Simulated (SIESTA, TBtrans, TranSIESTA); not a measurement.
# Green-function transport: 7 atomic layers of Ge(001) between CoSi2(001) leads (relaxed at zero bias, lead layers held), part 4 of 4

A study of how the conductance of 7 atomic layers of Ge(001) between CoSi2(001) leads (relaxed at zero bias, lead layers held) changes with the level of theory. The current runs along the third cell vector; the first and last atoms are layers of the leads.

SIESTA 5.4.2, TranSIESTA 5.4.2 and TBtrans 5.4.2; PBE, numerical atomic orbitals (DZP), PseudoDojo norm-conserving files converted to PSML; other levels are named step by step (the session's first sound run).

So far, conductance (G₀): step 5 (transmission at zero bias) 0.180; step 7 (case periodic cell) 0.185; step 9 (case basis SZP, periodic cell) 0.183; step 11 (LDA PseudoDojo norm-conserving, case functional LDA, periodic …) 0.195.

## Step 13: T(E) at 0 V

This step: PBE, numerical atomic orbitals (DZP), PseudoDojo norm-conserving files converted to PSML; Hamiltonian of the periodic cell between leads' self-energies (TBtrans 5.4.2).

The input, TBT.fdf:

```
TS.Voltage 0 eV
TBT.HS DEV.TSHS
%block TBT.k
  28 0 0 0.0
  0 28 0 0.0
  0 0 1 0.0
%endblock TBT.k
%block TBT.Contour.line
  from -0.62 eV to 0.62 eV
  delta 0.04 eV
  method mid-rule
%endblock TBT.Contour.line
TBT.T.Bulk true
TBT.DOS.Gf true
TBT.T.Eig 0
TBT.Elecs.Eta 0.0001 eV
%include DEV.fdf
```

On the command line:

```bash
OMP_NUM_THREADS=1 mpirun -n 4 tbtrans TBT.fdf > dense.tbt0.out
```

The log of the run:

```text
[set-up: chosen lines alone; mixer, timer, moment and ruler lines and repeats of a warning are left out throughout]
                           *  WELCOME TO TBtrans  *
reinit: Reading from file TBT.fdf
reinit: System Label: DEV
tbt: Number of transport k-points = 394
tbt: Electronic temperature (reference)             =  300.0000 K
tbt: No applied bias
tbt:           >> Electrodes <<
tbt: >> Left
tbt:   Chemical shift                               =    0.000000 eV
tbt:   Electronic temperature                       =  300.000000 K
[...]
tbt:   Electronic temperature                       =  300.000000 K
tbt:   Electrode self-energy imaginary Eta          =  0.1000E-03 eV
ts:              >> TBtrans contour <<
 Left principal cell is perfect!
 Right principal cell is perfect!
Region (21): [A]-device
  [ 13 -- 33 ]
  [ 1 -- 12 ]
  [ 13 -- 19 ]
  [ 34 -- 45 ]
  [ 26 -- 33 ]
Region (4): [TRI] device region
tbt: [memory] sum of electrode and sparse: 28.047 MB
tbt: Estimated file size of DEV.TBT.nc: 32.402 MB
[...]
Currents (ensure entire Fermi function window):
Left -> Right, V [V] / I [A]:  0.00000     V /  0.00000     A
Left -> Right, V [V] / P [W]:  0.00000     V /  0.00000     W
```

The job ended after 25 min (4 MPI ranks of Arm Neoverse V1, shared host; peak memory 0.3 GiB).

One spin. Transmission against energy, zero at the Fermi level:

energy (eV), transmission and a bar from the least value:
```
   -0.600      0.277 ##############################
   -0.560      0.279 ##############################
   -0.520      0.268 ############################
   -0.480      0.254 #########################
   -0.440      0.243 ######################
   -0.400      0.228 ###################
   -0.360      0.230 ####################
   -0.320      0.225 ##################
   -0.280      0.215 ################
   -0.240      0.208 ###############
   -0.200      0.202 #############
   -0.160      0.202 #############
   -0.120      0.192 ###########
   -0.080      0.189 ##########
   -0.040      0.186 ##########
    0.000      0.186 ##########
    0.040      0.180 #########
    0.080      0.177 ########
    0.120      0.178 ########
    0.160      0.171 #######
    0.200      0.167 ######
    0.240      0.181 #########
    0.280      0.180 #########
    0.320      0.170 ######
    0.360      0.164 #####
    0.400      0.163 #####
    0.440      0.156 ###
    0.480      0.140 
    0.520      0.145 #
    0.560      0.158 ####
    0.600      0.151 ##
```

The conductance is 0.184 G0, 2.4 % over that of the case PBE, DZP. Per area that is a resistance of 0.0102 Ω µm², or 8.96 fΩ m² once the contact resistance of the lead's 1.488 channels (thermal mean) is taken off.

## Step 14: Levels compared

This step: transmission of one junction over levels of basis, functional and code, with cost (SIESTA post-processed).

The levels are set side by side. They share one geometry, unless a row names other leads, so they differ by the settings that each row names.

Times from shared hosts. All levels:

| level | program | T at E_F, sum over listed spins | conductance (G0) | r.m.s. of T(E) from the first row | core-minutes, all zero-bias steps |
| --- | --- | --- | --- | --- | --- |
| PBE, DZP | TBtrans | 0.1784 | 0.1797 | 0 | 133.3 |
| periodic cell | TBtrans | 0.1911 | 0.185 | 0.009474 | 82.9 |
| basis SZP, periodic cell | TBtrans | 0.1919 | 0.1826 | 0.01889 | 32.21 |
| functional LDA, periodic cell | TBtrans | 0.2004 | 0.1951 | 0.01162 | 82.8 |
| periodic cell, transverse k mesh 28×28 | TBtrans | 0.1862 | 0.1841 | 0.01324 | 155.9 |

1e-10 stands for smaller values and for energies where a level's lead has no channel. Table of transmission by energy, zero at the Fermi level:

| energy (eV) | PBE, DZP | periodic cell | basis SZP, periodic cell | functional LDA, periodic cell | periodic cell, transverse k mesh … |
| --- | --- | --- | --- | --- | --- |
| -0.600 | 0.294 | 0.281 | 0.279 | 0.297 | 0.277 |
| -0.520 | 0.292 | 0.288 | 0.247 | 0.302 | 0.268 |
| -0.440 | 0.246 | 0.240 | 0.225 | 0.252 | 0.243 |
| -0.360 | 0.224 | 0.216 | 0.204 | 0.227 | 0.230 |
| -0.320 | 0.236 | 0.215 | 0.196 | 0.226 | 0.225 |
| -0.240 | 0.196 | 0.198 | 0.185 | 0.208 | 0.208 |
| -0.160 | 0.195 | 0.185 | 0.188 | 0.196 | 0.202 |
| -0.080 | 0.197 | 0.196 | 0.195 | 0.208 | 0.189 |
| 0.000 | 0.178 | 0.191 | 0.192 | 0.200 | 0.186 |
| 0.080 | 0.187 | 0.187 | 0.178 | 0.198 | 0.177 |
| 0.120 | 0.191 | 0.179 | 0.183 | 0.190 | 0.178 |
| 0.160 | 0.173 | 0.167 | 0.172 | 0.178 | 0.171 |
| 0.240 | 0.173 | 0.174 | 0.164 | 0.184 | 0.181 |
| 0.360 | 0.182 | 0.183 | 0.193 | 0.192 | 0.164 |
| 0.400 | 0.204 | 0.175 | 0.162 | 0.181 | 0.163 |
| 0.440 | 0.162 | 0.164 | 0.149 | 0.172 | 0.156 |
| 0.520 | 0.151 | 0.157 | 0.136 | 0.170 | 0.145 |
| 0.560 | 0.166 | 0.164 | 0.169 | 0.174 | 0.158 |
| 0.600 | 0.159 | 0.154 | 0.153 | 0.162 | 0.151 |

## Step 15: What came out

```yaml
conductance_pbe_dzp: 0.180 G₀
conductance_periodic_cell: 0.185 G₀
conductance_basis_szp_periodic_cell: 0.183 G₀
conductance_functional_lda_periodic_cell: 0.195 G₀
conductance_periodic_cell_transverse_k_mesh_28x28: 0.184 G₀
largest_force_component_left_on_a_free_atom_in_the_relaxation_shown_at_its_settings: 0.0660 eV/Å
```

In words: The conductance is 0.180 G0 by PBE, DZP and spans 0.180 (PBE, DZP) to 0.195 G0 (functional LDA, periodic cell) over the 5 levels of the ladder counted here; side tests aren't counted. So the choice hardly matters here. In the case PBE, DZP the junction passes 12 % of what the lead's channels allow. Among rungs that give a conductance the cost spans 32 to 156 core-minutes on shared hosts, where costs within about 30 % count as alike and the number of cycles enters too; among the ladder's rungs the cheapest within 10 % of the conductance by PBE, DZP is basis SZP, periodic cell, a match at the Fermi level that need not hold over the whole curve. In the case basis SZP, periodic cell T(E) doesn't run one way near the Fermi level; it lies from 0.17 to 0.19 within 0.08 eV. T(E) is not on one transverse mesh throughout (14×14 and 28×28), so differences between cases hold the meshes' errors too. TranSIESTA warns that the electrodes have fewer than the 20 k-points along the current that it recommends. The first level has open boundaries; rungs on a periodic cell are best compared with each other, since against an open run the change of boundary enters too. The barrier is strained to the lead's lattice, with one termination and registry; semilocal functionals give it too small a gap. Of the session's 17 records, 4 are not shown: repeated electrode runs and relaxations, cycles of the same form as earlier ones, some side tests of settings, or summaries that rest on unsound runs.

[Logs are printed without paths, hosts, clocks, repeated set-up lines and the standing remarks that a program may print on its own settings, such as how far it seeks lower states.]

[Hosts, paths, dates, database ids (printed as entryN), source tags and the programs' standing remarks are cut or masked in the printed files.]

[The hand estimate by Mott's formula is printed only where it lies within 25 % of the full integral.]
